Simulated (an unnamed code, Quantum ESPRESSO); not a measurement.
# Mode couplings of Hf (P6_3/mmc) in a second program, part 2 of 4

Each step names its level of theory.

So far. Step 2 (Relaxing tightly for phonons): The largest force is now zero by symmetry and the largest stress component 0.0067 GPa. Step 3 (Ground state with pw.x): With these potentials, mesh and smearing the cell is at 0.047 GPa. The relaxed cell has a = 3.204, c = 5.073 Å (conventional setting).

### 4. Phonons and couplings with ph.x: Fermi–Dirac smearing of 0.1 eV

Level of this step: DFT PBE, scalar-relativistic, plane waves, GBRV ultrasoft pseudopotentials (Quantum ESPRESSO).

ph.x gives each mode's frequency and linewidth; λ of a mode follows from Gaussian double-delta sums over the k mesh, here at four widths.

Contents of ph.in:

```
phonons and couplings
&inputph
   prefix = 'x'
   outdir = './tmp'
   tr2_ph = 1.0d-15
   fildyn = 'x.dyn'
   fildvscf = 'dvscf'
   ldisp = .true.
   nq1 = 3
   nq2 = 3
   nq3 = 2
   electron_phonon = 'simple'
   el_ph_ngauss = 0
   el_ph_sigma = 0.00734986
   el_ph_nsigma = 4
   alpha_mix(1) = 0.5
   amass(1) = 178.49
/
```

Run with:

```sh
> OMP_NUM_THREADS=1 mpirun -n 4 ph.x -nk 4 -in ph.in > ph.x.log
```

The log of the run:

```text
[banner, memory and clock lines left out]
Program PHONON v.7.5

     ./tmp/x.save/

     IMPORTANT: XC functional enforced from input :
     Exchange-correlation= PBE
                           (   1   4   3   4   0   0   0)
     Any further DFT definition will be discarded
     Please, verify this is what you really want

     G-vector sticks info

     negative rho (up, down):  2.288E-01 0.000E+00
     Reading collected, re-writing distributed wavefunctions in ./tmp/

     Dynamical matrices for ( 3, 3, 2)  uniform grid of q-points
     (   6 q-points):
       N         xq(1)         xq(2)         xq(3)
       1   0.000000000   0.000000000   0.000000000
       2   0.000000000   0.000000000  -0.315849369
       3   0.000000000   0.384900179   0.000000000
       4   0.000000000   0.384900179  -0.315849369
       5   0.333333333   0.577350269   0.000000000
       6   0.333333333   0.577350269  -0.315849369

     Number and degeneracy of irreps per q-point
       N         xq(1)         xq(2)         xq(3)   N irreps
       1   0.000000000   0.000000000   0.000000000       4
        1   2   1   2
       2   0.000000000   0.000000000  -0.315849369       2
        2   4
       3   0.000000000   0.384900179   0.000000000       6
     No degeneracy
       4   0.000000000   0.384900179  -0.315849369       6
     No degeneracy
       5   0.333333333   0.577350269   0.000000000       4
        1   1   2   2
       6   0.333333333   0.577350269  -0.315849369       3
        2   2   2

     Saving dvscf to file. Distribute only q points, not irreducible representations.

     Calculation of q =    0.0000000   0.0000000   0.0000000

     phonons and couplings

     bravais-lattice index     =            4
     lattice parameter (alat)  =       6.0554  a.u.
     unit-cell volume          =     304.4005 (a.u.)^3
     number of atoms/cell      =            2
     number of atomic types    =            1
     kinetic-energy cut-off    =      45.0000  Ry
     charge density cut-off    =     360.0000  Ry
     convergence threshold     =      1.0E-15
     beta                      =       0.5000
     number of iterations used =            4
     Exchange-correlation= PBE
                           (   1   4   3   4   0   0   0)

     celldm(1)=    6.05538  celldm(2)=    0.00000  celldm(3)=    1.58303
     celldm(4)=    0.00000  celldm(5)=    0.00000  celldm(6)=    0.00000

     crystal axes: (cart. coord. in units of alat)
               a(1) = (  1.0000  0.0000  0.0000 )
               a(2) = ( -0.5000  0.8660  0.0000 )
               a(3) = (  0.0000  0.0000  1.5830 )

     reciprocal axes: (cart. coord. in units 2 pi/alat)
               b(1) = (  1.0000  0.5774 -0.0000 )
               b(2) = (  0.0000  1.1547  0.0000 )
               b(3) = (  0.0000 -0.0000  0.6317 )

     Atoms inside the unit cell:

     Cartesian axes

     site n.  atom      mass           positions (alat units)
        1  Hf    178.4900   tau(    1) = (   -0.00000    0.57735    0.39576  )
        2  Hf    178.4900   tau(    2) = (    0.50000    0.28868    1.18727  )

     Computing dynamical matrix for
                    q = (   0.0000000   0.0000000   0.0000000 )

     25 Sym.Ops. (with q -> -q+G )

     G cutoff =  334.3689  (  35097 G-vectors)     FFT grid: ( 40, 40, 60)
     G cutoff =  167.1845  (  12347 G-vectors)  smooth grid: ( 25, 25, 48)

     number of k points=    76  Fermi-Dirac smearing, width (Ry)=  0.0073

     PseudoPot. # 1 for Hf read from file:
     ./pseudo/Hf.upf
     Pseudo is Ultrasoft + core correction, Zval = 12.0
     Using radial grid of  921 points,  8 beta functions with:
                l(1) =   0
                l(2) =   0
                l(3) =   0
                l(4) =   1
                l(5) =   1
                l(6) =   2
                l(7) =   2
                l(8) =   3
     Q(r) pseudized with  6 coefficients,  rinner =    1.200   1.200   1.200
                                                       1.200   1.200   1.200
                                                       1.200

     Mode symmetry, D_6h(6/mmm) point group:

     Atomic displacements:
     There are    4 irreducible representations

     Representation     1      1 modes -  To be done

     Representation     2      2 modes -  To be done

     Representation     3      1 modes -  To be done

     Representation     4      2 modes -  To be done

     Alpha used in Ewald sum =   2.8000

     negative rho (up, down):  2.288E-01 0.000E+00

     Representation #   1 mode #   1

     Self-consistent Calculation

     Pert. #  1: Fermi energy shift (Ry) =    -1.8070E-20     0.0000E+00

      thresh= 1.000E-02 alpha_mix =  0.500 |ddv_scf|^2 =  1.851E-04

     Pert. #  1: Fermi energy shift (Ry) =     0.0000E+00     0.0000E+00

      thresh= 1.360E-03 alpha_mix =  0.500 |ddv_scf|^2 =  1.654E-04

     Pert. #  1: Fermi energy shift (Ry) =     1.8070E-20     0.0000E+00

      thresh= 1.286E-03 alpha_mix =  0.500 |ddv_scf|^2 =  4.919E-08

     Pert. #  1: Fermi energy shift (Ry) =     1.8070E-20     0.0000E+00

      thresh= 2.218E-05 alpha_mix =  0.500 |ddv_scf|^2 =  1.310E-09

     Pert. #  1: Fermi energy shift (Ry) =    -1.8070E-20     0.0000E+00

      thresh= 3.619E-06 alpha_mix =  0.500 |ddv_scf|^2 =  2.085E-11

     Pert. #  1: Fermi energy shift (Ry) =     1.8070E-20     0.0000E+00

      thresh= 4.567E-07 alpha_mix =  0.500 |ddv_scf|^2 =  1.297E-13

     Pert. #  1: Fermi energy shift (Ry) =     0.0000E+00    -2.9894E-44

      thresh= 3.601E-08 alpha_mix =  0.500 |ddv_scf|^2 =  8.438E-15

     Pert. #  1: Fermi energy shift (Ry) =     0.0000E+00     0.0000E+00

      thresh= 9.186E-09 alpha_mix =  0.500 |ddv_scf|^2 =  2.588E-16

     End of self-consistent calculation

     Convergence has been achieved

     Representation #   2 modes #   2   3

     Self-consistent Calculation

     Pert. #  1: Fermi energy shift (Ry) =    -1.2649E-19     4.3048E-42
     Pert. #  2: Fermi energy shift (Ry) =    -7.2280E-20     2.8699E-42

      thresh= 1.000E-02 alpha_mix =  0.500 |ddv_scf|^2 =  8.122E-07

     Pert. #  1: Fermi energy shift (Ry) =    -1.2649E-19     0.0000E+00
     Pert. #  2: Fermi energy shift (Ry) =     2.7105E-20     0.0000E+00

      thresh= 9.012E-05 alpha_mix =  0.500 |ddv_scf|^2 =  4.567E-08

     Pert. #  1: Fermi energy shift (Ry) =    -1.1746E-19     7.6530E-42
     Pert. #  2: Fermi energy shift (Ry) =    -8.3574E-20     0.0000E+00

      thresh= 2.137E-05 alpha_mix =  0.500 |ddv_scf|^2 =  2.858E-09

     Pert. #  1: Fermi energy shift (Ry) =    -4.5344E-19     1.0463E-43
     Pert. #  2: Fermi energy shift (Ry) =     1.7279E-19     1.0463E-43

[...]
kinetic-energy cutoff     =      45.0000  Ry
     charge density cutoff     =     360.0000  Ry
     Exchange-correlation= PBE
                           (   1   4   3   4   0   0   0)

     celldm(1)=   6.055383  celldm(2)=   0.000000  celldm(3)=   1.583033
     celldm(4)=   0.000000  celldm(5)=   0.000000  celldm(6)=   0.000000

     crystal axes: (cart. coord. in units of alat)
               a(1) = (   1.000000   0.000000   0.000000 )
               a(2) = (  -0.500000   0.866025   0.000000 )
               a(3) = (   0.000000   0.000000   1.583033 )

     reciprocal axes: (cart. coord. in units 2 pi/alat)
               b(1) = (  1.000000  0.577350 -0.000000 )
               b(2) = (  0.000000  1.154701  0.000000 )
               b(3) = (  0.000000 -0.000000  0.631699 )

     PseudoPot. # 1 for Hf read from file:
     ./pseudo/Hf.upf
     Pseudo is Ultrasoft + core correction, Zval = 12.0
     Using radial grid of  921 points,  8 beta functions with:
[...]
Q(r) pseudized with  6 coefficients,  rinner =    1.200   1.200   1.200
                                                       1.200   1.200   1.200
                                                       1.200

     atomic species   valence    mass     pseudopotential
     Hf               12.00   178.49000     Hf( 1.00)

     24 Sym. Ops., with inversion, found

   Cartesian axes

     site n.     atom                  positions (alat units)
         1        Hf     tau(   1) = (  -0.0000000   0.5773503   0.3957583  )
         2        Hf     tau(   2) = (   0.5000000   0.2886751   1.1872748  )

     number of k points=   248  Fermi-Dirac smearing, width (Ry)=  0.0073

     Number of k-points >= 100: set verbosity='high' to print them.

     Dense  grid:    35097 G-vectors     FFT dimensions: (  40,  40,  60)

     Smooth grid:    12347 G-vectors     FFT dimensions: (  25,  25,  48)

     The potential is recalculated from file :
     ./tmp/_ph0/x.q_6/x.save/charge-density

     negative rho (up, down):  2.288E-01 0.000E+00
     Starting wfcs are   26 atomic wfcs

     Band Structure Calculation
     Davidson diagonalization with overlap

     ethr =  4.17E-11,  avg # of iterations = 13.9

     End of band structure calculation

     Number of k-points >= 100: set verbosity='high' to print the bands.

     the Fermi energy is    14.6190 ev

     Writing config to output data dir ./tmp/_ph0/x.q_6/x.save/ :
     XML data file

     phonons and couplings

     bravais-lattice index     =            4
     lattice parameter (alat)  =       6.0554  a.u.
     unit-cell volume          =     304.4005 (a.u.)^3
     number of atoms/cell      =            2
     number of atomic types    =            1
     kinetic-energy cut-off    =      45.0000  Ry
     charge density cut-off    =     360.0000  Ry
     convergence threshold     =      1.0E-15
     beta                      =       0.5000
     number of iterations used =            4
     Exchange-correlation= PBE
                           (   1   4   3   4   0   0   0)

     celldm(1)=    6.05538  celldm(2)=    0.00000  celldm(3)=    1.58303
     celldm(4)=    0.00000  celldm(5)=    0.00000  celldm(6)=    0.00000

     crystal axes: (cart. coord. in units of alat)
               a(1) = (  1.0000  0.0000  0.0000 )
               a(2) = ( -0.5000  0.8660  0.0000 )
               a(3) = (  0.0000  0.0000  1.5830 )

     reciprocal axes: (cart. coord. in units 2 pi/alat)
               b(1) = (  1.0000  0.5774 -0.0000 )
               b(2) = (  0.0000  1.1547  0.0000 )
               b(3) = (  0.0000 -0.0000  0.6317 )

     Atoms inside the unit cell:

     Cartesian axes

     site n.  atom      mass           positions (alat units)
        1  Hf    178.4900   tau(    1) = (   -0.00000    0.57735    0.39576  )
        2  Hf    178.4900   tau(    2) = (    0.50000    0.28868    1.18727  )

     Computing dynamical matrix for
                    q = (   0.3333333   0.5773503  -0.3158494 )

     12 Sym.Ops. (no q -> -q+G )

     G cutoff =  334.3689  (  35097 G-vectors)     FFT grid: ( 40, 40, 60)
     G cutoff =  167.1845  (  12347 G-vectors)  smooth grid: ( 25, 25, 48)

     number of k points=   248  Fermi-Dirac smearing, width (Ry)=  0.0073

     PseudoPot. # 1 for Hf read from file:
     ./pseudo/Hf.upf
     Pseudo is Ultrasoft + core correction, Zval = 12.0
     Using radial grid of  921 points,  8 beta functions with:
                l(1) =   0
                l(2) =   0
                l(3) =   0
                l(4) =   1
                l(5) =   1
                l(6) =   2
                l(7) =   2
                l(8) =   3
     Q(r) pseudized with  6 coefficients,  rinner =    1.200   1.200   1.200
                                                       1.200   1.200   1.200
                                                       1.200

     Atomic displacements:
     There are    3 irreducible representations

     Representation     1      2 modes -  To be done

     Representation     2      2 modes -  To be done

     Representation     3      2 modes -  To be done

     Alpha used in Ewald sum =   2.8000

     negative rho (up, down):  2.288E-01 0.000E+00

     Representation #   1 modes #   1   2

     Self-consistent Calculation

[...]
End of self-consistent calculation

     Convergence has been achieved

     Representation #   2 modes #   3   4

     Self-consistent Calculation

[...]
End of self-consistent calculation

     Convergence has been achieved

     Representation #   3 modes #   5   6

     Self-consistent Calculation

      thresh= 1.000E-02 alpha_mix =  0.500 |ddv_scf|^2 =  1.212E-05

      thresh= 3.481E-04 alpha_mix =  0.500 |ddv_scf|^2 =  4.585E-06

      thresh= 2.141E-04 alpha_mix =  0.500 |ddv_scf|^2 =  1.306E-08

      thresh= 1.143E-05 alpha_mix =  0.500 |ddv_scf|^2 =  6.372E-10

      thresh= 2.524E-06 alpha_mix =  0.500 |ddv_scf|^2 =  5.532E-12

      thresh= 2.352E-07 alpha_mix =  0.500 |ddv_scf|^2 =  3.673E-13

      thresh= 6.061E-08 alpha_mix =  0.500 |ddv_scf|^2 =  1.028E-14

      thresh= 1.014E-08 alpha_mix =  0.500 |ddv_scf|^2 =  4.045E-16

     End of self-consistent calculation

     Convergence has been achieved

     Number of q in the star =    2
     List of q in the star:
          1   0.333333333   0.577350269  -0.315849369
          2  -0.333333333  -0.577350269   0.315849369

     Diagonalizing the dynamical matrix

     q = (    0.333333333   0.577350269  -0.315849369 )

 **************************************************************************
     freq (    1) =       1.608897 [THz] =      53.667029 [cm-1]
     freq (    2) =       1.608897 [THz] =      53.667029 [cm-1]
     freq (    3) =       3.989497 [THz] =     133.075303 [cm-1]
     freq (    4) =       3.989497 [THz] =     133.075303 [cm-1]
     freq (    5) =       4.231731 [THz] =     141.155363 [cm-1]
     freq (    6) =       4.231731 [THz] =     141.155363 [cm-1]
 **************************************************************************

     Gaussian Broadening:   0.007 Ry, ngauss=   0
     DOS = 11.262925 states/spin/Ry/Unit Cell at Ef= 14.646488 eV
     double delta at Ef =603.318867
[...]
Gaussian Broadening:   0.015 Ry, ngauss=   0
     DOS = 11.096916 states/spin/Ry/Unit Cell at Ef= 14.628797 eV
     double delta at Ef =434.611650
[...]
Gaussian Broadening:   0.022 Ry, ngauss=   0
     DOS = 11.670728 states/spin/Ry/Unit Cell at Ef= 14.609238 eV
     double delta at Ef =377.703412
[...]
lambda(    5)=  0.0542   gamma=   10.82 GHz
     lambda(    6)=  0.0542   gamma=   10.82 GHz

     Gaussian Broadening:   0.029 Ry, ngauss=   0
     DOS = 12.407064 states/spin/Ry/Unit Cell at Ef= 14.588235 eV
     double delta at Ef =353.405725
     lambda(    1)=  0.4926   gamma=   15.11 GHz
     lambda(    2)=  0.4926   gamma=   15.11 GHz
     lambda(    3)=  0.0294   gamma=    5.55 GHz
     lambda(    4)=  0.0294   gamma=    5.55 GHz
     lambda(    5)=  0.0539   gamma=   11.44 GHz
     lambda(    6)=  0.0539   gamma=   11.44 GHz
```

This step gave:

```yaml
highest_frequency_solved_or_plainly_interpolated: 149.8 cm⁻¹
omega_log_against_width: 10.06, 9.913, 10.07, 10.29 meV, at widths 0.1 to 0.4 eV
```

As ph.x prints them, no sum rule imposed; at the zone centre the sum is no linewidth. Double-delta sums:

| q1 | q2 | q3 | star | mode | omega (meV) | lambda_q, sigma 0.1 eV | lambda_q, sigma 0.2 eV | lambda_q, sigma 0.3 eV | lambda_q, sigma 0.4 eV | half width at sigma 0.2 (meV) |
| --- | --- | --- | --- | --- | --- | --- | --- | --- | --- | --- |
| 0 | 0 | 0 | 1 | 1 | 0.4613 | 0 | 0 | 0 | 0 | 0 |
| 0 | 0 | 0 | 1 | 2 | 0.4613 | 0 | 0 | 0 | 0 | 0 |
| 0 | 0 | 0 | 1 | 3 | 0.7598 | 0 | 0 | 0 | 0 | 0 |
| 0 | 0 | 0 | 1 | 4 | 9.697 | 0.3025 | 0.2642 | 0.2133 | 0.1805 | 0.06365 |
| 0 | 0 | 0 | 1 | 5 | 9.697 | 0.3025 | 0.2642 | 0.2133 | 0.1805 | 0.06365 |
| 0 | 0 | 0 | 1 | 6 | 12.44 | 1.973 | 0.6597 | 0.3894 | 0.2998 | 0.2617 |
| 0 | 0 | -0.5 | 1 | 1 | 6.782 | 0.0052 | 0.0602 | 0.0926 | 0.0967 | 0.007113 |
| 0 | 0 | -0.5 | 1 | 2 | 6.782 | 0.0052 | 0.0602 | 0.0926 | 0.0967 | 0.007113 |
| 0 | 0 | -0.5 | 1 | 3 | 6.782 | 0.0052 | 0.0602 | 0.0926 | 0.0967 | 0.007113 |
| 0 | 0 | -0.5 | 1 | 4 | 6.782 | 0.0052 | 0.0602 | 0.0926 | 0.0967 | 0.007113 |
| 0 | 0 | -0.5 | 1 | 5 | 13.11 | 0.0061 | 0.0657 | 0.1004 | 0.0959 | 0.02891 |
| 0 | 0 | -0.5 | 1 | 6 | 13.11 | 0.0061 | 0.0657 | 0.1004 | 0.0959 | 0.02891 |
| 0 | 0.3333 | 0 | 6 | 1 | 6.793 | 0.2174 | 0.1795 | 0.1644 | 0.1698 | 0.02122 |
| 0 | 0.3333 | 0 | 6 | 2 | 7.912 | 0.095 | 0.0954 | 0.1027 | 0.1196 | 0.0153 |
| 0 | 0.3333 | 0 | 6 | 3 | 13.61 | 0.2152 | 0.1222 | 0.1097 | 0.1073 | 0.05798 |
| 0 | 0.3333 | 0 | 6 | 4 | 13.99 | 0.0154 | 0.0596 | 0.0911 | 0.1164 | 0.02986 |
| 0 | 0.3333 | 0 | 6 | 5 | 14.05 | 0.0935 | 0.0446 | 0.0347 | 0.0364 | 0.02254 |
| 0 | 0.3333 | 0 | 6 | 6 | 15.9 | 0.029 | 0.0409 | 0.0496 | 0.0607 | 0.02647 |
| 0 | 0.3333 | -0.5 | 6 | 1 | 11.11 | 0.0149 | 0.0107 | 0.0203 | 0.0349 | 0.003391 |
| 0 | 0.3333 | -0.5 | 6 | 2 | 11.11 | 0.0149 | 0.0107 | 0.0203 | 0.0349 | 0.003391 |
| 0 | 0.3333 | -0.5 | 6 | 3 | 11.27 | 0.0324 | 0.0411 | 0.0566 | 0.0715 | 0.01336 |
| 0 | 0.3333 | -0.5 | 6 | 4 | 11.27 | 0.0324 | 0.0411 | 0.0566 | 0.0715 | 0.01336 |
| 0 | 0.3333 | -0.5 | 6 | 5 | 17.07 | 0.0159 | 0.0239 | 0.0405 | 0.0555 | 0.01787 |
| 0 | 0.3333 | -0.5 | 6 | 6 | 17.07 | 0.0159 | 0.0239 | 0.0405 | 0.0555 | 0.01787 |
| 0.3333 | 0.3333 | 0 | 2 | 1 | 12.18 | 0.1231 | 0.1315 | 0.1432 | 0.1389 | 0.05 |
| 0.3333 | 0.3333 | 0 | 2 | 2 | 12.18 | 0.1231 | 0.1315 | 0.1432 | 0.1389 | 0.05 |
| 0.3333 | 0.3333 | 0 | 2 | 3 | 13.42 | 0.2858 | 0.2245 | 0.1836 | 0.1605 | 0.1036 |
| 0.3333 | 0.3333 | 0 | 2 | 4 | 13.42 | 0.2858 | 0.2245 | 0.1836 | 0.1605 | 0.1036 |
| 0.3333 | 0.3333 | 0 | 2 | 5 | 13.82 | 0.2217 | 0.1185 | 0.0749 | 0.0626 | 0.05802 |
| 0.3333 | 0.3333 | 0 | 2 | 6 | 18.57 | 0.0821 | 0.0527 | 0.0413 | 0.0368 | 0.04661 |
| 0.3333 | 0.3333 | -0.5 | 2 | 1 | 6.654 | 0.6301 | 0.5726 | 0.5433 | 0.4926 | 0.06497 |
| 0.3333 | 0.3333 | -0.5 | 2 | 2 | 6.654 | 0.6301 | 0.5726 | 0.5433 | 0.4926 | 0.06497 |
| 0.3333 | 0.3333 | -0.5 | 2 | 3 | 16.5 | 0.0147 | 0.0236 | 0.0271 | 0.0294 | 0.01646 |
| 0.3333 | 0.3333 | -0.5 | 2 | 4 | 16.5 | 0.0147 | 0.0236 | 0.0271 | 0.0294 | 0.01646 |
| 0.3333 | 0.3333 | -0.5 | 2 | 5 | 17.5 | 0.067 | 0.0579 | 0.0542 | 0.0539 | 0.04545 |
| 0.3333 | 0.3333 | -0.5 | 2 | 6 | 17.5 | 0.067 | 0.0579 | 0.0542 | 0.0539 | 0.04545 |

Mean over the q mesh without its centre; few wavevectors enter, so none of the widths can be taken as converged. Table of coupling constant λ, lambda by Gaussian width:

| Gaussian width (eV) | coupling constant λ, lambda |
| --- | --- |
| 0.100 | 0.581 |
| 0.200 | 0.524 |
| 0.300 | 0.549 |
| 0.400 | 0.581 |

λ runs from 0.581 at 0.1 eV to 0.581 at 0.4 eV.

(Continued in part 3 of 4.)

[Logs are printed without paths, hosts, clocks, repeated set-up lines and the standing remarks that a program may print on its own settings, such as how far it seeks lower states.]

[Hosts, paths, dates, database ids (printed as entryN), source tags and the programs' standing remarks are cut or masked in the printed files.]
